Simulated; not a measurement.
# How many bands does the GW gap of GaS (GaSe type monolayer) need?

Aim: see how the G0W0 gap of GaS (GaSe type monolayer) on PBE moves with empty bands and screening cutoff, and what each rung costs.

Program: an electronic-structure code. Level of theory: G0W0 on PBE, plane waves, PAW; PAW set soft_1. Results are calculated unless marked as measured.

### Step 1. Starting point

The cell holds 4 atoms: 2 Ga and 2 S. Its edges and angles: a = 3.592 Å, b = 3.592 Å, c = 32.500 Å, α = 90.0°, β = 90.0°, γ = 120.0°. Vacuum lies along c.

Structure file:

```cif
data_structure
_symmetry_space_group_name_H-M 'P 1'
_symmetry_Int_Tables_number 1
_cell_length_a 3.5921
_cell_length_b 3.5921
_cell_length_c 32.5000
_cell_angle_alpha 90.000
_cell_angle_beta 90.000
_cell_angle_gamma 120.000
_cell_volume 363.17
loop_
_atom_site_label
_atom_site_type_symbol
_atom_site_fract_x
_atom_site_fract_y
_atom_site_fract_z
_atom_site_occupancy
Ga1 Ga 0.33333 0.66667 0.53770 1
Ga2 Ga 0.33333 0.66667 0.46230 1
S3 S 0.66667 0.33333 0.57133 1
S4 S 0.66667 0.33333 0.42867 1
```

The structure was relaxed with PBE-D3(BJ). The runs that relaxed it are not among those shown. The Coulomb interaction is cut off across the vacuum.

### Step 2. 193 empty bands, screening to 38 eV

Now the one-shot GW correction: screening in the RPA, then the self-energy of the levels asked for. This step takes PAW set soft_1 files.

Contents of input.yaml:

```yaml
crystal:
  lattice:
    - [3.5920974982, 0.0, 0.0]
    - [-1.7960487491, 3.1108476863, 0.0]
    - [0.0, 0.0, 32.5]
  atoms:
    - { symbol: Ga, position: [0.3333333333, 0.6666666667, 0.5377027819] }
    - { symbol: Ga, position: [0.3333333333, 0.6666666667, 0.4622972181] }
    - { symbol: S, position: [0.6666666667, 0.3333333333, 0.571334779] }
    - { symbol: S, position: [0.6666666667, 0.3333333333, 0.428665221] }
  periodic: [true, true, false]
kpoints:
  mp_grid: { grid: [6, 6, 1] }
hamiltonian:
  xc: pbe
  pseudopotentials: { kind: paw, paw: { folder: soft_1 } }
scf:
  occupations: { method: fixed }
gw:
  n_empty_bands: 193
  ecut_chi: 38
  qp_bands: [v2, c2]
  qp_kpoints: band_edges
  screening: { model: contour_deformation }
```

Started as:

```bash
$ dft run input.yaml --threads 3 --pin off --max-ram 92160MiB --backend cuda --events-out ev --progress --plain --runs-dir out --devices 1 --max-vram 13GiB
```

Numbers of over 12 decimals in the logs are rounded to 6 here.

Log:

```text
GPUs: using 1 of 1 available (devices: 1).
Engine: dft, x86_64-unknown-linux-gnu
Pseudopotentials: kind: paw
Pseudopotential: Ga, paw, valence charge 13, recommended cutoff 420 eV (normal), soft_1/Ga.paw
Pseudopotential: S, paw, valence charge 6, recommended cutoff 420 eV (normal), soft_1/S.paw
Functional definition: PBE
  parameter kappa = 0.804
  parameter beta = 0.066725
  exchange = pbe_x(kappa = kappa, mu = beta*pi^2/3)
  correlation = pbe_c(beta = beta)
device memory: the entry about to start is reckoned to put 2.8 GiB on a device that reports 30.0 GiB free (of which the cap on the GPU budget leaves the run 13.0 GiB)
GPU FFT provider: cuFFT
GPU libraries: cuBLAS 13.8.2, cuFFT 12.4.0, cuSOLVER 12.3.4
Crystal: 4 atoms, lattice volume = 363.170 Å³
Basis set: ecut = 420 eV, 6985 PW (Γ)
Bands: 23, of which v1, the nominal top of the filled ones, is band 19 counted from 1 (18 counted from 0)
Symmetry: 12 space group operations
Space group: P-6m2 (ITA 187), of the structure as read, at distance tolerance 7.1e-5 Å
k-points: 7 of 36 (time reversal used)
Non-local potential: Ga, projectors of the file, l = 0: 2, l = 1: 2, l = 2: 3, l = 3: 1
Non-local potential: S, projectors of the file, l = 0: 2, l = 1: 2, l = 2: 1
PAW form: soft (Blöchl's): semilocal exchange-correlation on the pseudo side does not see the compensation charge
PAW one-centre angular grid: Ga, 590 points (default); XC on 64 Gauss nodes
PAW one-centre angular grid: S, 110 points (default); XC on 64 Gauss nodes
Initial density: superposition of atomic densities (neutral atoms: chi_scale 0, normalization atom)
Initial wavefunctions: pseudopotential atomic-orbital guess
GPU buffer pool allocated for 140625 grid points (all kernels)
GPU transforms: local potential and band sums: pruned to the plane-wave sphere, on 25×25×225
Functional: x = pbe(κ = 0.804, μ = 0.219515), c = pbe(β = 0.066725)
SCF iter   1: F=—  HF=-9373.234407 eV  |F-HF|=—  |Δ(HF+E_count)|=         —  Δρ=2.13e-2  dr2=1.88e0  ethr=3.10e-3  ⟨swp⟩=7.1  Hψ=853  notcnv=0  defer=14
preconditioner: auto → Resta (q_TF=auto, 1.873 Å⁻¹)  ε∞=1.8  [insulator: Δε(μ)=2.711 eV  Ē_g=13.748 eV  n_scr=18 (ndim 8)  ℏωp=12.0 eV  f_vac=0.736  ε∞_Penn≈1.8  vacuum switching on, ρ_ref=1.4e-2 e/Å³]
SCF iter   2: F=—  HF=-9372.832577 eV  |F-HF|=—  |Δ(HF+E_count)|=   4.02e-1  Δρ=1.14e-2  dr2=4.29e-1  ethr=3.10e-3  ⟨swp⟩=4.6  Hψ=442  notcnv=0  defer=14
SCF iter   3: F=—  HF=-9372.806540 eV  |F-HF|=—  |Δ(HF+E_count)|=   2.60e-2  Δρ=5.00e-3  dr2=1.36e-1  ethr=1.13e-3  ⟨swp⟩=4.3  Hψ=357  notcnv=0  defer=14
SCF iter   4: F=—  HF=-9372.787859 eV  |F-HF|=—  |Δ(HF+E_count)|=   1.87e-2  Δρ=1.62e-3  dr2=5.58e-3  ethr=3.59e-4  ⟨swp⟩=4.0  Hψ=404  notcnv=0  defer=14
SCF iter   5: F=—  HF=-9372.788583 eV  |F-HF|=—  |Δ(HF+E_count)|=   7.25e-4  Δρ=1.96e-4  dr2=1.11e-4  ethr=1.47e-5  ⟨swp⟩=2.9  Hψ=367  notcnv=0  defer=14
SCF iter   6: F=—  HF=-9372.788593 eV  |F-HF|=—  |Δ(HF+E_count)|=   9.25e-6  Δρ=1.07e-4  dr2=3.31e-5  ethr=2.93e-7  ⟨swp⟩=3.0  Hψ=379  notcnv=0  defer=14
SCF iter   7: F=—  HF=-9372.788599 eV  |F-HF|=—  |Δ(HF+E_count)|=   6.77e-6  Δρ=4.99e-5  dr2=8.55e-6  ethr=8.70e-8  ⟨swp⟩=2.0  Hψ=286  notcnv=0  defer=14
SCF iter   8: F=—  HF=-9372.788601 eV  |F-HF|=—  |Δ(HF+E_count)|=   1.33e-6  Δρ=1.51e-5  dr2=7.96e-7  ethr=2.25e-8  ⟨swp⟩=2.7  Hψ=347  notcnv=0  defer=14
SCF iter   9: F=-9372.788601 eV  HF=-9372.788601 eV  |F-HF|=2.19e-8  |Δ(HF+E_count)|=   9.81e-8  Δρ=2.42e-6  dr2=1.55e-8  ethr=2.63e-10  ⟨swp⟩=15.3  Hψ=1100  notcnv=0
SCF 1 converged in 9 iterations: F = -9372.788601 eV  dr2 = 1.55e-8
  greatest PAW one-centre occupation: 0.995 electrons in one spin orbital (limit 2), on the Ga atom at site 0 (counted from 0), in its partial waves of l = 2
device memory: the entry about to start is reckoned to put 3.8 GiB on a device that reports 30.5 GiB free (of which the cap on the GPU budget leaves the run 13.0 GiB)
NSCF: frozen V_eff on 7 k-points
the band table was solved once the SCF had ended and its energy, with any forces and stress, was formed, with the checks that follow a solve (1189 applications of the Hamiltonian). They found nothing against the state; the energy, forces and stress were not computed again (output.eigenvalues in the input reference)
device memory: the entry about to start is reckoned to put 5.0 GiB on a device that reports 36.0 GiB free (of which the cap on the GPU budget leaves the run 13.0 GiB)
NSCF: frozen V_eff on 7 k-points
G₀W₀ screening: q 1/7
[... further progress lines ...]
SCF converged after 9 iterations
Free energy (F): -9372.788601 eV
Harris-Foulkes:  -9372.788601 eV  (|F-HF|=2.19e-8)
Internal energy: -9372.788601 eV  (E = F + TS)
E sigma→0 (E₀):  -9372.788601 eV
Fermi energy:    -6.269573 eV
--- Per-component energies (eV) ---
  E_band       = -608.847899
  E_kinetic    = 433.623817
  E_local      = -75212.088392  (includes V_loc(G=0)·N_el)
  E_nonlocal   = -116.759603
  E_hartree    = 37698.057674
  E_xc         = -303.634308
  E_vxc        = -276.183750  (∫ρ·V_xc dr)
  E_paw        = -5200.231214  (= ΣΔE_a)
  E_vpaw       = -833.547012  (= ΣTr[D̂ρ^β])
  E_aug_tail   = -0.000421  (compensation charges beyond the density's cutoff)
  E_ewald      = 33328.243846
  E_smearing   = -0.000000  (= −TS)
  E_closure    = -0.000000  (closes the sum)
  Σ components = -9372.788601   (vs F -9372.788601, Δ=0.00e0)
--- Band table (eV; the first three rows and the last of 7) ---
  k-point 0: bands = [... 15 lower, -7.0773, -6.9806, -6.9806, -6.3739, -3.6622, -2.5921, -0.8715, -0.8715]
  k-point 1: bands = [... 15 lower, -8.2756, -7.4702, -7.3311, -6.2696, -2.7170, -2.3529, -0.9713, -0.4820]
  k-point 2: bands = [... 15 lower, -8.3850, -8.1038, -7.9081, -6.6958, -3.4972, -3.0323, -1.0840, -0.9931]
  k-point 6: bands = [... 15 lower, -9.9852, -8.4438, -7.8153, -7.6161, -3.5185, -2.3744, -1.2709, -0.4667]
--- G₀W₀: contour deformation, 5 samples at zero and on the imaginary axis and 2 off it, 36 q-points, 193 empty bands' worth ---
  eigenvalues of the whole cell's RPA ε∞ on this k-mesh (on a slab, of 1 + 4πα/V) = 1.1884, 2.4222, 2.4222; static W/v taken at q = 0 is 0.582988
  gw.qp_kpoints: band_edges: 7 of 7 stored k-points solved, in 1 pass; an edge of the gap read off the rows below is read off those points alone
    ik  band        ε_KS         Σx   Σc(E_QP)       V_xc       Z   E_QP_lin       E_QP  E_QP is
     0    18     -6.9806   -19.1790     2.2726   -16.5116  0.7600    -7.3781    -7.3754  root
     0    19     -6.3739   -16.3613     1.8139   -14.0154  0.7661    -6.9108    -6.9060  root
     0    20     -3.6622   -10.0095    -3.1591   -14.2950  0.7917    -2.5161    -2.5360  root
     0    21     -2.5921    -8.6766    -3.5281   -13.3113  0.7906    -1.4636    -1.4855  root
     1    18     -7.3311   -18.9466     2.3524   -16.1585  0.7570    -7.7704    -7.7669  root
     1    19     -6.2696   -16.6264     1.8253   -14.3094  0.7669    -6.7652    -6.7612  root
     1    20     -2.7170   -10.4513    -3.3171   -15.0434  0.7794    -1.4105    -1.4419  root
     1    21     -2.3529    -7.6679    -3.5247   -12.1953  0.7854    -1.3300    -1.3503  root
     2    18     -7.9081   -18.6816     2.5189   -15.6685  0.7508    -8.4073    -8.4023  root
     2    19     -6.6958   -16.6866     1.8779   -14.3209  0.7640    -7.1877    -7.1836  root
     2    20     -3.4972    -7.6769    -3.1755   -11.6159  0.7915    -2.7246    -2.7338  root
     2    21     -3.0323    -9.6892    -3.2867   -14.2155  0.7828    -1.7650    -1.7927  root
     3    18     -8.0846   -17.8242     2.8360   -14.4371  0.7303    -8.6444    -8.6357  root
     3    19     -7.4623   -15.9656     1.9463   -13.4417  0.7593    -8.0466    -8.0399  root
     3    20     -3.7257    -8.2926    -3.0498   -12.0512  0.7898    -3.0093    -3.0169  root
     3    21     -3.4738    -9.5485    -3.1506   -13.8944  0.7868    -2.2546    -2.2784  root
     4    18     -8.2211   -18.2946     2.5254   -15.2404  0.7471    -8.7563    -8.7499  root
     4    19     -6.4234   -16.8741     1.8678   -14.5377  0.7656    -6.8956    -6.8920  root
     4    20     -2.5130    -8.1367    -3.3261   -12.3352  0.7807    -1.6258    -1.6408  root
     4    21     -2.2593   -10.8367    -3.4606   -15.7147  0.7692    -0.7965    -0.8418  root
     5    18     -8.0072   -17.9042     2.8270   -14.5094  0.7322    -8.5839    -8.5750  root
     5    19     -7.1730   -16.3820     1.9392   -13.9142  0.7617    -7.7068    -7.7016  root
     5    20     -3.1586    -8.2428    -3.0989   -12.0518  0.7838    -2.4401    -2.4485  root
     5    21     -2.6460   -10.0423    -3.2977   -14.6568  0.7776    -1.2948    -1.3292  root
     6    18     -7.8153   -18.0206     2.7999   -14.6713  0.7347    -8.3725    -8.3648  root
     6    19     -7.6161   -15.8810     1.8929   -13.4335  0.7645    -8.1766    -8.1708  root
     6    20     -3.5185    -7.3651    -3.0695   -11.0541  0.7886    -2.8930    -2.8990  root
     6    21     -2.3744   -10.0433    -3.4074   -14.7973  0.7755    -0.9886    -1.0279  root
```

Wall time 29 s (1 × NVIDIA H100 80GB HBM3 (shared by 6 runs) with 3 threads of AMD EPYC 7R13 (Zen 3), shared host); peak memory 1.3 GiB.

This step gave:

| Quantity | Value |
| --- | --- |
| bands summed | 212 |
| plane waves in the screening matrix | 183 |
| q-points in the mesh | 36 |
| G0W0 gap on the mesh | 3.744 eV |
| k of the valence top | 0, 0.1667, 0 |
| k of the conduction bottom | 0, -0.5, 0 |
| starting gap on the mesh | 2.544 eV |
| Z at the valence top | 0.7669 |
| Z at the conduction bottom | 0.7898 |
| least direct G0W0 gap on the computed points | 4.370 eV |

The gap on the mesh goes from 2.54 eV to 3.74 eV, a correction of +1.20 eV. Between the two edge states, bare exchange in place of the xc potential would open the gap by 6.08 eV, and correlation takes back 4.88 eV.

### Step 3. 482 empty bands, screening to 70 eV

Bands and screening cutoff are moved together, since each hides the error of the other.

input.yaml, as its differences from that of step 2:

```diff
@@ -18,5 +18,6 @@
   occupations: { method: fixed }
+  convergence: { dr2_threshold: 1.0e-10 }
 gw:
-  n_empty_bands: 193
-  ecut_chi: 38
+  n_empty_bands: 482
+  ecut_chi: 70.0
   qp_bands: [v2, c2]
```

Log:

```text
GPUs: using 1 of 1 available (devices: 1).
[...]
GPU FFT provider: cuFFT
GPU libraries: cuBLAS 13.8.2, cuFFT 12.4.0, cuSOLVER 12.3.4
Crystal: 4 atoms, lattice volume = 363.170 Å³
Basis set: ecut = 420 eV, 6985 PW (Γ)
Bands: 23, of which v1, the nominal top of the filled ones, is band 19 counted from 1 (18 counted from 0)
Symmetry: 12 space group operations
[...]
k-points: 7 of 36 (time reversal used)
[...]
GPU buffer pool allocated for 140625 grid points (all kernels)
[...]
SCF iter   1: F=—  HF=-9373.234407 eV  |F-HF|=—  |Δ(HF+E_count)|=         —  Δρ=2.13e-2  dr2=1.88e0  ethr=3.10e-3  ⟨swp⟩=7.1  Hψ=853  notcnv=0  defer=14
[...]
SCF iter  11: F=-9372.788601 eV  HF=-9372.788601 eV  |F-HF|=2.55e-11  |Δ(HF+E_count)|=  8.37e-11  Δρ=2.37e-8  dr2=2.01e-12  ethr=1.00e-12  ⟨swp⟩=14.3  Hψ=1069  notcnv=0
SCF 1 converged in 11 iterations: F = -9372.788601 eV  dr2 = 2.01e-12
[...]
NSCF: frozen V_eff on 7 k-points
[...]
G₀W₀ screening: q 1/7
[... further progress lines ...]
SCF converged after 11 iterations
Free energy (F): -9372.788601 eV
[...]
Internal energy: -9372.788601 eV  (E = F + TS)
E sigma→0 (E₀):  -9372.788601 eV
Fermi energy:    -6.269592 eV
[...]
--- Band table (eV; the first three rows and the last of 7) ---
  k-point 0: bands = [... 15 lower, -7.0773, -6.9806, -6.9806, -6.3740, -3.6622, -2.5921, -0.8715, -0.8715]
  k-point 1: bands = [... 15 lower, -8.2756, -7.4702, -7.3312, -6.2696, -2.7170, -2.3529, -0.9713, -0.4820]
  k-point 2: bands = [... 15 lower, -8.3850, -8.1038, -7.9081, -6.6959, -3.4972, -3.0323, -1.0840, -0.9931]
  k-point 6: bands = [... 15 lower, -9.9852, -8.4438, -7.8153, -7.6162, -3.5185, -2.3744, -1.2709, -0.4667]
[...]
0    18     -6.9806   -19.1791     1.9859   -16.5116  0.7538    -7.6702    -7.6621  root
     0    19     -6.3740   -16.3614     1.5625   -14.0154  0.7605    -7.1682    -7.1573  root
     0    20     -3.6622   -10.0095    -3.4082   -14.2950  0.7861    -2.7739    -2.7850  root
     0    21     -2.5921    -8.6766    -3.7778   -13.3112  0.7867    -1.7230    -1.7353  root
     1    18     -7.3312   -18.9467     2.0743   -16.1585  0.7512    -8.0545    -8.0450  root
     1    19     -6.2696   -16.6264     1.5504   -14.3094  0.7612    -7.0462    -7.0362  root
     1    20     -2.7170   -10.4513    -3.6167   -15.0434  0.7738    -1.7249    -1.7416  root
     1    21     -2.3529    -7.6679    -3.7642   -12.1953  0.7831    -1.5790    -1.5897  root
[...]
6    18     -7.8153   -18.0206     2.5519   -14.6713  0.7289    -8.6300    -8.6128  root
     6    19     -7.6162   -15.8810     1.6061   -13.4335  0.7616    -8.4714    -8.4575  root
     6    20     -3.5185    -7.3651    -3.2092   -11.0540  0.7874    -3.0353    -3.0387  root
     6    21     -2.3744   -10.0433    -3.7269   -14.7973  0.7717    -1.3274    -1.3474  root
```

It took 43 s on 1 × NVIDIA H100 80GB HBM3 (shared by 6 runs) with 3 threads; peak memory 1.9 GiB; 58 s of CPU time.

This step gave:

```
bands summed                                 : 501
plane waves in the screening matrix          : 519
q-points in the mesh                         : 36
G0W0 gap on the mesh                         : 3.854 eV
k of the valence top                         : 0, 0.1667, 0
k of the conduction bottom                   : 0, -0.5, 0
starting gap on the mesh                     : 2.544 eV
Z at the valence top                         : 0.7612
Z at the conduction bottom                   : 0.7873
least direct G0W0 gap on the computed points : 4.372 eV
```

Against the run with 6×6×1 mesh, 193 empty bands, screening to 38 eV, PAW set soft_1 files, the gap moves by +0.11 eV.

### Step 4. The runs together

Times are wall times on 1 × NVIDIA H100 80GB HBM3 (shared by 6 runs) with 3 threads of AMD EPYC 7R13 (Zen 3), shared host, good to a factor of about two.

```csv
mesh,files,frequency,bands summed,cutoff (eV),start (eV),G0W0 (eV),time,host memory (GiB)
6×6×1,PAW set soft_1,contour deformation,212,38,2.544,3.744,29 s,1.3
6×6×1,PAW set soft_1,contour deformation,501,70,2.544,3.854,43 s,1.9
```

The parts of the quasiparticle energy at the two band edges (eV; QP = start + Σx + Σc − Vxc):

```csv
run,edge,start,Σx,Σc,Vxc,Z,QP
212 bands,valence top,-6.27,-16.63,1.83,-14.31,0.77,-6.76
212 bands,conduction bottom,-3.73,-8.29,-3.05,-12.05,0.79,-3.02
501 bands,valence top,-6.27,-16.63,1.55,-14.31,0.76,-7.04
501 bands,conduction bottom,-3.73,-8.29,-3.22,-12.05,0.79,-3.18
```

### Step 5. Outcome

```
212 bands, 38 eV                    : 3.744 eV
501 bands, 70 eV                    : 3.854 eV
estimated limit in bands and cutoff : 3.93 eV
mesh and start                      : 6×6×1, PBE
```

What this shows: A line in one over the bands through the two rungs gives 3.93 eV, +0.08 eV from the top rung; with two points alone it is an unchecked estimate. The rungs stand 0.19 eV (212 bands) and 0.08 eV (501 bands) from it. From 212 to 501 bands the gap moves by +0.11 eV. Σc changes by −0.27 eV at the valence top and −0.17 eV at the conduction bottom, so the levels themselves move more than the gap between them. The mesh in the plane is coarse for a sheet; gap and any exciton binding can still move on denser ones. The many-body steps are scalar-relativistic: spin-orbit coupling is not in them.

[Paths, hosts, dates, memory and timing lines, banners, echoed tables and standing remarks are left out of the program output.]

[Logs are printed without paths, hosts, clocks, repeated set-up lines and the standing remarks that a program may print on its own settings, such as how far it seeks lower states.]

[Runs of the session that timed out or met a known fault of the program may be left out.]

[Cells called generated may have been cut or substituted from an entry of the Crystallography Open Database or the Materials Project.]

[Hosts, paths, dates, database ids (printed as entryN), source tags and the programs' standing remarks are cut or masked in the printed files.]
